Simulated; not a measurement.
# Simulated STM of Pt(211), part 2 of 4

Wanted: filled- and empty-state images of Pt(211).

Plane-wave DFT, r2SCAN, built-in PAW (the session's first sound run).

So far, work function, upper face (eV): step 2 (relaxing the slab) 5.60.

**3. Images and spectra**

This step: plane-wave DFT, r2SCAN, built-in PAW; Tersoff-Hamann images.

In the Tersoff-Hamann model the current follows the density of the states between the Fermi level and the bias, at the tip's place. That density is a faint tail, so the mesh is dense, empty bands are added and converged tightly, and narrow windows give the spectrum.

The input, input.yaml:

```yaml
crystal:
  lattice:
    - [2.77185858, 0.0, 0.0]
    - [0.0, 6.78963917, 0.0]
    - [0.0, 0.0, 25.8018331424]
  atoms:
    - { symbol: Pt, position: [0.5, 0.0, 0.3294339574] }
    - { symbol: Pt, position: [0.0, 0.66666667, 0.3604459651] }
    - { symbol: Pt, position: [0.5, 0.33333333, 0.3914579729] }
    - { symbol: Pt, position: [0.0, 0.0, 0.4224699806] }
    - { symbol: Pt, position: [0.5, 0.661677883, 0.4552906552] }
    - { symbol: Pt, position: [0.0, 0.3267720967, 0.4862268179] }
    - { symbol: Pt, position: [0.5, -0.0079327923, 0.5173114882] }
    - { symbol: Pt, position: [0.0, 0.6671243555, 0.5494851163] }
    - { symbol: Pt, position: [0.5, 0.3247136063, 0.577306835] }
    - { symbol: Pt, position: [0.0, 0.0032579947, 0.618252861] }
    - { symbol: Pt, position: [0.5, 0.6820410067, 0.6441250815] }
    - { symbol: Pt, position: [0.0, 0.3556152942, 0.666590718] }
kpoints:
  mp_grid: { grid: [22, 10, 1] }
hamiltonian:
  xc: r2scan
scf:
  occupations: { method: fermi_dirac, width: 0.05 }
  convergence: { dr2_threshold: 1.0e-09 }
  n_extra_bands: 25
efield:
  axis: 3
  dipole_correction: true
  ramp_position: 0.97
  ramp_width: 0.06
output:
  band_densities:
    - { e_range: [-0.3, 0] }
    - { e_range: [-1.0, 0] }
    - { e_range: [-2.0, 0] }
    - { e_range: [0, 0.3] }
    - { e_range: [0, 1.0] }
    - { e_range: [0, 2.0] }
    - { e_range: [-2.0, -1.8] }
    - { e_range: [-1.8, -1.6] }
    - { e_range: [-1.6, -1.4] }
    - { e_range: [-1.4, -1.2] }
    - { e_range: [-1.2, -1.0] }
    - { e_range: [-1.0, -0.8] }
    - { e_range: [-0.8, -0.6] }
    - { e_range: [-0.6, -0.4] }
    - { e_range: [-0.4, -0.2] }
    - { e_range: [-0.2, 0.0] }
    - { e_range: [0.0, 0.2] }
    - { e_range: [0.2, 0.4] }
    - { e_range: [0.4, 0.6] }
    - { e_range: [0.6, 0.8] }
    - { e_range: [0.8, 1.0] }
    - { e_range: [1.0, 1.2] }
    - { e_range: [1.2, 1.4] }
    - { e_range: [1.4, 1.6] }
    - { e_range: [1.6, 1.8] }
    - { e_range: [1.8, 2.0] }
  band_residual_tolerance: 0.0001
  dos: { projected: true, e_range: [-5, 4] }
  write_potential: true
  write_density: true
  volumetric_format: npy
```

Launch:

```bash
$ dft run input.yaml --threads 4 --pin off --max-ram 12288MiB --backend cpu --events-out ev --progress --plain --runs-dir out
```

Numbers of over 12 decimals in the logs are rounded to 6 here.

What it wrote:

```text
[...]
Crystal: 12 atoms, lattice volume = 485.588 Å³
Basis set: ecut = 500 eV, 12237 PW (Γ), exchange–correlation on 96×200×768 points (64 copies of the dense FFT grid, shifted against one another)
Bands: 133, of which v1, the nominal top of the filled ones, is band 108 counted from 1 (107 counted from 0)
Symmetry: 2 space group operations
[...]
k-points: 72 of 220 (time reversal used)
[...]
SCF iter   1: F=—  HF=-150436.932465 eV  |F-HF|=—  |Δ(HF+E_count)|=         —  Δρ=1.15e-2  dr2=1.69e0  dr2_τ=1.67e-1  ethr=1.77e-3  p=-0.013 e·Å  D=-4.80e-3 V/Å  ΔV_dip=0.12 eV  dr2_dipole=1.20e-1  V_vac-E_F(+/−)=5.62/5.50 eV  ⟨swp⟩=8.2  Hψ=41665  notcnv=0  defer=462
[...]
SCF iter  19: F=-150436.963442 eV  HF=-150436.963442 eV  |F-HF|=8.73e-11  |Δ(HF+E_count)|=  2.62e-10  Δρ=8.78e-8  dr2=2.04e-10  dr2_τ=4.88e-12  ethr=1.00e-12  p=-0.007 e·Å  D=-2.43e-3 V/Å  ΔV_dip=0.06 eV  dr2_dipole=1.47e-12  V_vac-E_F(+/−)=5.60/5.54 eV  ⟨swp⟩=8.8  Hψ=26060  notcnv=0
SCF 1 converged in 19 iterations: F = -150436.963442 eV  dr2 = 2.04e-10
[...]
SCF converged after 19 iterations
[...]
Free energy (F): -150436.963442 eV
[...]
Internal energy: -150436.791560 eV  (E = F + TS)
E sigma→0 (E₀):  -150436.877501 eV
Entropy (-TS):   -0.171883 eV (-14.324 meV/atom)
Fermi energy:    5.065470 eV
Dipole field:    D = -0.002430 V/Å  (p = -0.006521 e·Å, saw-weighted, corrected)
Work function:   Φ+ = 5.6013 eV   Φ− = 5.5386 eV
[...]
--- Band table (eV; the first three rows and the last of 72) ---
  k-point 0: bands = [... 104 lower, 4.5714, 4.7276, 4.9396, 4.9479, 4.9999, 5.1462, 5.1580, 5.2334, ... 21 higher]
  k-point 1: bands = [... 104 lower, 4.5908, 4.7148, 4.8903, 4.9249, 5.0005, 5.0041, 5.1248, 5.1489, ... 21 higher]
  k-point 2: bands = [... 104 lower, 4.5860, 4.6153, 4.6908, 4.8465, 4.8753, 5.0206, 5.1264, 5.1865, ... 21 higher]
  k-point 71: bands = [... 104 lower, 5.3366, 5.3444, 5.5207, 5.6111, 6.1995, 6.2140, 7.2026, 7.2390, ... 21 higher]
--- Band densities, each state counted as filled ---
  window                                       electrons  max residual (eV)  cut levels
  e_range: [-0.3, 0]                            6.372727             2.2e-6           0
  e_range: [-1, 0]                             18.854545             2.5e-6           0
  e_range: [-2, 0]                             37.100000             2.5e-6           0
  e_range: [0, 0.3]                             5.363636             1.0e-5           0
  e_range: [0, 1]                               9.536364             4.5e-5           0
  e_range: [0, 2]                              12.909091             4.9e-5           0
  e_range: [-2, -1.8]                           3.781818             2.3e-6           0
  e_range: [-1.8, -1.6]                         3.581818             2.0e-6           0
  e_range: [-1.6, -1.4]                         3.327273             2.0e-6           0
  e_range: [-1.4, -1.2]                         3.400000             2.1e-6           0
  e_range: [-1.2, -1]                           4.154545             2.1e-6           0
  e_range: [-1, -0.8]                           3.663636             2.5e-6           0
  e_range: [-0.8, -0.6]                         3.609091             2.2e-6           0
  e_range: [-0.6, -0.4]                         3.045455             2.2e-6           0
  e_range: [-0.4, -0.2]                         4.272727             2.4e-6           0
  e_range: [-0.2, 0]                            4.263636             2.2e-6           0
  e_range: [0, 0.2]                             3.754545             1.0e-5           0
  e_range: [0.2, 0.4]                           2.818182             1.0e-5           0
  e_range: [0.4, 0.6]                           1.554545             4.5e-5           0
  e_range: [0.6, 0.8]                           0.736364             4.0e-5           0
  e_range: [0.8, 1]                             0.672727             4.3e-5           0
  e_range: [1, 1.2]                             0.581818             3.1e-5           0
  e_range: [1.2, 1.4]                           0.790909             4.3e-5           0
  e_range: [1.4, 1.6]                           0.818182             4.9e-5           0
  e_range: [1.6, 1.8]                           0.590909             4.4e-5           0
  e_range: [1.8, 2]                             0.590909             3.9e-5           0
```

Run time: 5 min. Hardware: 4 threads of AMD EPYC 9R14 (Zen 4), shared host; peak memory 6.6 GiB; 20 min of CPU time.

This step gave:

| Property | Result |
| --- | --- |
| energy at zero smearing | -150436.8775 eV |
| work function, upper face | 5.601 eV |
| work function, lower face | 5.539 eV |
| dipole along the normal | -0.006521 e·Å |
| decay constant at -0.3 V | 1.320 Å⁻¹ |
| decay constant at -1 V | 1.359 Å⁻¹ |
| decay constant at -2 V | 1.391 Å⁻¹ |
| decay constant at +0.3 V | 1.292 Å⁻¹ |
| decay constant at +1 V | 1.246 Å⁻¹ |
| decay constant at +2 V | 1.145 Å⁻¹ |
| step between the vacuum levels | 0.06270 eV |

Tip height over the top atom over a1 and a2. Constant current at the density 4.549e-04 e/Å^3, sample bias +1 V.

Ten even steps from '_' (1.81 Å) to '@' (2.87 Å):
```
________________________________________________
________________________________________________
________________..................______________
....................::::::::::..................
........::::::::::::::::::::::::::::::::::......
::::::::::::--------------------------::::::::::
------------------==============----------------
================================================
++++++++++++++++++++++++++++++++++++++++++++++++
************++++++++++++++++++++++++++**********
############**************************##########
%%%%%%%%%%##############################%%%%%%%%
@@@@@@%%%%%%%%%%%%%%%%%%##%%%%%%%%%%%%%%%%%%@@@@
@@@@@@@@@@@@@@@@%%%%%%%%%%%%%%%%%%@@@@@@@@@@@@@@
@@@@@@@@@@@@@@@@@@@@%%%%%%%%%%@@@@@@@@@@@@@@@@@@
@@@@@@@@@@@@@@@@@@@@%%%%%%%%%%@@@@@@@@@@@@@@@@@@
@@@@@@@@@@@@@@@@@@%%%%%%%%%%%%%%@@@@@@@@@@@@@@@@
@@@@@@@@@@%%%%%%%%%%%%%%%%%%%%%%%%%%%%%%@@@@@@@@
%%%%%%%%%%%%%%%%##################%%%%%%%%%%%%%%
################******************##############
************++++++++++++++++++++++++++**********
================================================
--------------::::::::::::::::::::::------------
................................................
________________________________________________
```
Columns: a1 from 0 to 0.958; rows upwards: a2 from 0 to 0.96.

Tip height over the top atom over a1 and a2. Constant current at the density 3.640e-05 e/Å^3, sample bias +2 V.

Values in Å, 12 rows by 16 columns, each cell a mean:
```
3.54 3.54 3.54 3.54 3.54 3.54 3.54 3.54 3.54 3.54 3.54 3.54 3.54 3.54 3.54 3.54
3.59 3.59 3.59 3.59 3.59 3.60 3.60 3.60 3.60 3.60 3.60 3.60 3.59 3.59 3.59 3.59
3.73 3.73 3.73 3.73 3.73 3.73 3.74 3.74 3.74 3.74 3.74 3.73 3.73 3.73 3.73 3.73
3.90 3.90 3.90 3.90 3.89 3.89 3.89 3.89 3.89 3.89 3.89 3.89 3.90 3.90 3.90 3.90
4.05 4.05 4.05 4.05 4.04 4.04 4.04 4.04 4.04 4.04 4.04 4.04 4.05 4.05 4.05 4.05
4.17 4.17 4.17 4.16 4.16 4.16 4.16 4.15 4.15 4.15 4.16 4.16 4.16 4.16 4.17 4.17
4.23 4.23 4.23 4.23 4.22 4.22 4.22 4.22 4.22 4.22 4.22 4.22 4.23 4.23 4.23 4.23
4.24 4.24 4.23 4.23 4.23 4.22 4.22 4.22 4.22 4.22 4.22 4.23 4.23 4.23 4.24 4.24
4.17 4.17 4.17 4.17 4.16 4.16 4.16 4.16 4.16 4.16 4.16 4.16 4.17 4.17 4.17 4.17
4.04 4.04 4.04 4.04 4.03 4.03 4.03 4.03 4.03 4.03 4.03 4.03 4.04 4.04 4.04 4.04
3.86 3.86 3.85 3.85 3.85 3.84 3.84 3.84 3.84 3.84 3.84 3.85 3.85 3.85 3.85 3.86
3.66 3.65 3.65 3.65 3.65 3.65 3.64 3.64 3.64 3.64 3.65 3.65 3.65 3.65 3.65 3.65
```
Columns: a1 from 0 to 0.958; rows upwards: a2 from 0 to 0.96.

Tip height over the top atom over a1 and a2. Constant current at the density 3.409e-06 e/Å^3, sample bias -0.3 V.

Ten even steps from '_' (3.47 Å) to '@' (4.26 Å):
```
________________________________________________
________________________________________________
________________________________________________
................................................
::::::::::::::::::::::::::::::::::::::::::::::::
------------------------------------------------
================================================
++++++++++++++++++++++++++++++++++++++++++++++++
************************************************
##############**********************############
%%%%%%%%##################################%%%%%%
%%%%%%%%%%%%%%%%%%%%%%%%%%%%%%%%%%%%%%%%%%%%%%%%
@@@@@@@@@@@@@@@@@@@@@@%%%%%%@@@@@@@@@@@@@@@@@@@@
@@@@@@@@@@@@@@@@@@@@@@@@@@@@@@@@@@@@@@@@@@@@@@@@
@@@@@@@@@@@@@@@@@@@@@@@@@@@@@@@@@@@@@@@@@@@@@@@@
@@@@@@@@@@@@@@@@@@@@@@@@@@@@@@@@@@@@@@@@@@@@@@@@
@@@@@@@@@@@@@@@@@@@@@@@@@@@@@@@@@@@@@@@@@@@@@@@@
@@@@@@@@@@@@@@%%%%%%%%%%%%%%%%%%%%%%@@@@@@@@@@@@
%%%%%%%%%%%%%%%%%%%%%%%%%%%%%%%%%%%%%%%%%%%%%%%%
################################################
************************************************
++++++++++==============================++++++++
------------------------------------------------
::::::::::::..........................::::::::::
________________________________________________
```
Columns: a1 from 0 to 0.958; rows upwards: a2 from 0 to 0.96.

Tip height over the top atom over a1 and a2. Constant current at the density 8.290e-06 e/Å^3, sample bias -1 V.

Values in Å, 12 rows by 16 columns, each cell a mean:
```
3.51 3.51 3.51 3.51 3.51 3.51 3.51 3.51 3.51 3.51 3.51 3.51 3.51 3.51 3.51 3.51
3.55 3.55 3.56 3.56 3.57 3.57 3.58 3.58 3.58 3.58 3.58 3.57 3.57 3.56 3.56 3.55
3.70 3.70 3.70 3.71 3.71 3.72 3.72 3.72 3.72 3.72 3.72 3.71 3.71 3.71 3.70 3.70
3.86 3.86 3.86 3.86 3.86 3.86 3.86 3.86 3.86 3.86 3.86 3.86 3.86 3.86 3.86 3.86
4.01 4.01 4.01 4.01 4.00 4.00 4.00 4.00 4.00 4.00 4.00 4.00 4.00 4.01 4.01 4.01
4.14 4.14 4.13 4.13 4.13 4.12 4.12 4.12 4.12 4.12 4.12 4.12 4.13 4.13 4.13 4.14
4.22 4.22 4.21 4.21 4.20 4.20 4.20 4.19 4.19 4.19 4.20 4.20 4.21 4.21 4.21 4.22
4.24 4.24 4.24 4.23 4.23 4.22 4.22 4.21 4.21 4.21 4.22 4.22 4.23 4.23 4.24 4.24
4.20 4.20 4.19 4.19 4.18 4.18 4.17 4.17 4.17 4.17 4.17 4.18 4.18 4.19 4.19 4.20
4.08 4.08 4.08 4.07 4.07 4.06 4.05 4.05 4.05 4.05 4.06 4.06 4.07 4.07 4.08 4.08
3.89 3.89 3.89 3.88 3.88 3.87 3.87 3.86 3.86 3.86 3.87 3.87 3.88 3.89 3.89 3.89
3.66 3.66 3.66 3.65 3.65 3.64 3.64 3.64 3.64 3.64 3.64 3.65 3.65 3.65 3.66 3.66
```
Columns: a1 from 0 to 0.958; rows upwards: a2 from 0 to 0.96.

Density over a1 and a2. Constant height 4 Å over the top atom, sample bias -1 V.

Values in units of 1e-5 e/Å³, 12 rows by 16 columns, each cell a mean:
```
0.3 0.3 0.3 0.3 0.3 0.3 0.3 0.3 0.3 0.3 0.3 0.3 0.3 0.3 0.3 0.3
0.3 0.3 0.3 0.3 0.3 0.3 0.3 0.3 0.3 0.3 0.3 0.3 0.3 0.3 0.3 0.3
0.4 0.4 0.4 0.4 0.4 0.4 0.4 0.4 0.4 0.4 0.4 0.4 0.4 0.4 0.4 0.4
0.6 0.6 0.6 0.6 0.6 0.6 0.6 0.6 0.6 0.6 0.6 0.6 0.6 0.6 0.6 0.6
0.9 0.9 0.9 0.9 0.8 0.8 0.8 0.8 0.8 0.8 0.8 0.8 0.8 0.9 0.9 0.9
1.2 1.2 1.2 1.2 1.2 1.2 1.1 1.1 1.1 1.1 1.2 1.2 1.2 1.2 1.2 1.2
1.5 1.5 1.5 1.5 1.5 1.4 1.4 1.4 1.4 1.4 1.4 1.5 1.5 1.5 1.5 1.5
1.7 1.6 1.6 1.6 1.6 1.5 1.5 1.5 1.5 1.5 1.5 1.6 1.6 1.6 1.6 1.6
1.5 1.4 1.4 1.4 1.4 1.4 1.3 1.3 1.3 1.3 1.3 1.4 1.4 1.4 1.4 1.5
1.0 1.0 1.0 1.0 1.0 1.0 1.0 1.0 1.0 1.0 1.0 1.0 1.0 1.0 1.0 1.0
0.6 0.6 0.6 0.6 0.6 0.6 0.6 0.6 0.6 0.6 0.6 0.6 0.6 0.6 0.6 0.6
0.4 0.4 0.4 0.4 0.4 0.4 0.3 0.3 0.3 0.3 0.3 0.4 0.4 0.4 0.4 0.4
```
Columns: a1 from 0 to 0.958; rows upwards: a2 from 0 to 0.96.

Local density of states 4 A over the top atom against energy, zero at the Fermi level; values in e/(Å³ eV):

| energy (eV) | mean over the cell | over Pt (atom 12) |
| --- | --- | --- |
| -1.90 | 2.3e-6 | 3.9e-6 |
| -1.70 | 2.1e-6 | 3.6e-6 |
| -1.50 | 4.2e-6 | 7.0e-6 |
| -1.30 | 4.5e-6 | 8.6e-6 |
| -1.10 | 9.7e-6 | 2.0e-5 |
| -0.90 | 6.3e-6 | 1.2e-5 |
| -0.70 | 6.4e-6 | 1.2e-5 |
| -0.50 | 7.5e-6 | 1.5e-5 |
| -0.30 | 7.3e-6 | 1.4e-5 |
| -0.10 | 1.4e-5 | 2.9e-5 |
| 0.10 | 1.4e-5 | 2.9e-5 |
| 0.30 | 8.6e-6 | 1.7e-5 |
| 0.50 | 1.2e-5 | 2.2e-5 |
| 0.70 | 8.5e-6 | 1.6e-5 |
| 0.90 | 1.3e-5 | 2.3e-5 |
| 1.10 | 9.9e-6 | 1.8e-5 |
| 1.30 | 3.0e-5 | 5.4e-5 |
| 1.50 | 2.9e-5 | 5.0e-5 |
| 1.70 | 3.6e-5 | 6.0e-5 |
| 1.90 | 2.0e-5 | 3.5e-5 |

States from 0 to 2 eV. Planar mean of the window's density against height over the top atom:

| height over the top atom (Å) | planar mean of the window's density (e/Å³) |
| --- | --- |
| 1.50 | 0.00872 |
| 1.75 | 0.00537 |
| 2.00 | 0.00321 |
| 2.25 | 0.00189 |
| 2.50 | 0.00110 |
| 2.75 | 6.3e-4 |
| 3.00 | 3.6e-4 |
| 3.25 | 2.0e-4 |
| 3.50 | 1.1e-4 |
| 3.75 | 6.5e-5 |
| 4.00 | 3.6e-5 |
| 4.25 | 2.1e-5 |
| 4.50 | 1.2e-5 |
| 4.75 | 6.5e-6 |
| 5.00 | 3.7e-6 |
| 5.25 | 2.1e-6 |
| 5.50 | 1.2e-6 |
| 5.75 | 6.8e-7 |
| 6.00 | 3.9e-7 |
| 6.25 | 2.2e-7 |
| 6.50 | 1.3e-7 |
| 6.75 | 7.4e-8 |
| 7.00 | 4.3e-8 |

Projected DOS per atom over height of the atomic layer and energy from the Fermi level. Layers: Pt Pt Pt Pt Pt Pt Pt Pt Pt Pt Pt Pt from below.

Ten even steps from '0' (0.13 states/eV) to '9' (2.37 states/eV), each cell a mean:
```
000000000000
000000000000
000000000000
000000000000
000000000000
000000000000
000000000000
000000000000
222121122323
665666666455
874766675566
875444444667
976444455779
765344554677
966455555557
966444445768
775453444667
888666764777
668678866756
566566775765
355565565565
344544445344
```
Columns: height of the atomic layer (Å) from 8.5 to 17.2 (not evenly spaced); rows upwards: energy from the Fermi level (eV) from -4.97 to 3.92.

Band density in the cb plane at fractional x = 0.000, with atoms of Pt within 0.2 Å of it.

Values in Å⁻³, 10 rows by 16 columns, each cell a mean:
```
0.00 0.01 0.00 0.01 0.14 0.07 0.00 0.00 0.00 0.09 0.09 0.01 0.00 0.00 0.00 0.00
0.00 0.00 0.01 0.02 0.03 0.01 0.00 0.01 0.02 0.02 0.01 0.00 0.00 0.00 0.00 0.00
0.00 0.00 0.07 0.17 0.02 0.00 0.00 0.07 0.13 0.01 0.00 0.00 0.00 0.00 0.00 0.00
0.00 0.01 0.14 0.20 0.02 0.00 0.00 0.11 0.16 0.02 0.00 0.00 0.00 0.00 0.00 0.00
0.00 0.00 0.04 0.06 0.00 0.00 0.01 0.03 0.05 0.00 0.00 0.01 0.01 0.00 0.00 0.00
0.00 0.00 0.00 0.00 0.00 0.01 0.11 0.03 0.00 0.00 0.04 0.10 0.03 0.00 0.00 0.00
0.00 0.00 0.00 0.00 0.00 0.06 0.21 0.08 0.00 0.00 0.12 0.13 0.03 0.00 0.00 0.00
0.00 0.00 0.00 0.00 0.00 0.03 0.14 0.02 0.00 0.00 0.03 0.04 0.01 0.00 0.00 0.00
0.00 0.00 0.00 0.00 0.04 0.04 0.01 0.00 0.00 0.04 0.04 0.01 0.00 0.00 0.00 0.00
0.00 0.01 0.00 0.01 0.14 0.11 0.00 0.00 0.00 0.11 0.10 0.01 0.00 0.00 0.00 0.00
```
Columns run along c (16.0 Å, from fractional 0.24 to 0.86 of the cell), rows up along b (6.8 Å). Atoms in or near the plane, at fractional coordinates: Pt at (0.36, 0.67), Pt at (0.42, 0.00), Pt at (0.49, 0.33), Pt at (0.55, 0.67), Pt at (0.62, 0.00), Pt at (0.67, 0.36).

(Part 2 of 4 ends here.)

[Logs are printed without paths, hosts, clocks, repeated set-up lines and the standing remarks that a program may print on its own settings, such as how far it seeks lower states.]

[Hosts, paths, dates, database ids (printed as entryN), source tags and the programs' standing remarks are cut or masked in the printed files.]
